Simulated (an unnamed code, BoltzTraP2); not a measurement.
Consider Sr2TeO (invented, alpha-NaFeO2 type), space group R-3m.

The structure is trigonal, space group R-3m (No. 166). The conventional cell has a = 4.075 Å, b = 4.075 Å, c = 20.977 Å, α = 90.00°, β = 90.00°, γ = 120.00°. Nearest to O lie 6 Sr at 2.72 Å. Nearest to Te lie 6 Sr at 3.17 Å. Nearest to Sr lie 3 O at 2.72 Å and 3 Te at 3.17 Å. Farther neighbours and most contacts between anions are not listed.

```cif
data_structure
_symmetry_space_group_name_H-M 'P 1'
_symmetry_Int_Tables_number 1
_cell_length_a 7.3775
_cell_length_b 7.3775
_cell_length_c 7.3775
_cell_angle_alpha 32.063
_cell_angle_beta 32.063
_cell_angle_gamma 32.063
_cell_volume 100.55
loop_
_atom_site_label
_atom_site_type_symbol
_atom_site_fract_x
_atom_site_fract_y
_atom_site_fract_z
_atom_site_occupancy
O1 O 0.00000 0.00000 0.00000 1
Te2 Te 0.50000 0.50000 0.50000 1
Sr3 Sr 0.26827 0.26827 0.26827 1
Sr4 Sr 0.73173 0.73173 0.73173 1
```

Method: DFT PBEsol, scalar-relativistic, plane waves, PAW (unnamed code). Run with cutoff 420 eV, 9×9×9 k-mesh, Gaussian occupations, smearing width 0.01 eV, band mesh 18×18×18. Semilocal functionals usually give gaps that are too small, and light masses that are too light along with them. Spin–orbit coupling is left out, which can shift and split bands of the heavier elements. The structure was built on a prototype and is not known to exist; its stability against other structures was not tested.

Question: What does the calculation give for the electronic bands?

The 42 valence electrons fill 21 bands exactly, which allows a gap. The path shows an indirect gap of 0.84 eV (valence top at Γ, conduction bottom at F). The least direct gap is 1.03 eV.

Electronic bands along the path, in eV, zero at the Fermi level of the run; v1 is the highest filled band, c1 the lowest empty one:

| point | v4 | v3 | v2 | v1 | c1 | c2 | c3 | c4 |
| --- | --- | --- | --- | --- | --- | --- | --- | --- |
| Γ | -3.48 | -2.08 | -0.44 | -0.44 | 0.60 | 2.61 | 2.61 | 2.97 |
| halfway | -3.46 | -2.71 | -0.53 | -0.53 | 1.19 | 2.55 | 2.79 | 2.79 |
| T | -3.44 | -3.44 | -0.62 | -0.62 | 1.56 | 2.67 | 3.06 | 3.06 |
| halfway | -3.37 | -2.50 | -2.37 | -1.40 | 1.31 | 2.30 | 2.56 | 3.54 |
| H2 | -3.22 | -2.85 | -2.83 | -2.63 | 1.81 | 2.72 | 2.91 | 3.92 |
| jump to H0 | -3.22 | -2.85 | -2.83 | -2.63 | 1.81 | 2.72 | 2.91 | 3.92 |
| halfway | -3.27 | -3.13 | -2.60 | -2.15 | 1.79 | 2.11 | 3.56 | 3.65 |
| L | -3.33 | -3.12 | -2.71 | -1.36 | 1.37 | 1.82 | 3.14 | 4.17 |
| halfway | -3.39 | -2.56 | -2.31 | -0.99 | 1.50 | 1.80 | 3.07 | 3.41 |
| Γ | -3.48 | -2.08 | -0.44 | -0.44 | 0.60 | 2.61 | 2.61 | 2.97 |
| halfway | -3.31 | -2.69 | -2.53 | -1.44 | 1.85 | 1.90 | 3.08 | 3.33 |
| S0 | -3.20 | -2.90 | -2.82 | -2.63 | 1.85 | 2.69 | 2.92 | 3.92 |
| jump to S2 | -3.20 | -2.90 | -2.82 | -2.63 | 1.85 | 2.69 | 2.92 | 3.92 |
| halfway | -3.25 | -2.99 | -2.50 | -2.09 | 1.05 | 2.90 | 3.29 | 4.25 |
| F | -3.29 | -3.07 | -2.37 | -1.31 | 0.40 | 3.08 | 3.42 | 4.07 |
| halfway | -3.38 | -2.66 | -2.43 | -1.05 | 1.36 | 2.56 | 2.70 | 3.51 |
| Γ | -3.48 | -2.08 | -0.44 | -0.44 | 0.60 | 2.61 | 2.61 | 2.97 |

Wall times in the study that this comes from, which may hold more runs than are used here (PBEsol, Sr2TeO, 4 atoms), all on 2 threads of Intel Xeon Platinum 8488C (Sapphire Rapids), shared host:

| program | run | k-mesh | cutoff | dense mesh | runs | wall time |
| --- | --- | --- | --- | --- | --- | --- |
| unnamed code | SCF | 6×6×6 | 420 eV | – | 1 | 3 s |
| unnamed code | cell relaxation | 6×6×6 | 420 eV | – | 1 | 12 s |
| unnamed code | cell relaxation | 9×9×9 | 420 eV | – | 2 | 22 to 26 s each |
| unnamed code | SCF, dense-mesh levels and bands, from a saved state | 9×9×9 | 420 eV | 18×18×18 | 1 | 26 s |
| unnamed code | SCF and states at listed k-points, from a saved state | 9×9×9 | 420 eV | – | 1 | 10 s |
| BoltzTraP2 | BoltzTraP2 interpolation and integration | – | – | 18×18×18 | 1 | 16 s |
| unnamed code | relaxation of atoms and states at listed k-points | 6×6×6 | 420 eV | – | 6 | 5.6 to 15 s each |
| unnamed code | DFPT phonons | 9×9×9 | 420 eV | – | 1 | 6.3 min |

[Launcher and loader lines and one remark on files are left out of these logs.]

[Logs are printed without paths, hosts, clocks, repeated set-up lines and the standing remarks that a program may print on its own settings, such as how far it seeks lower states.]

[Hosts, paths, dates, database ids (printed as entryN), source tags and the programs' standing remarks are cut or masked in the printed files.]
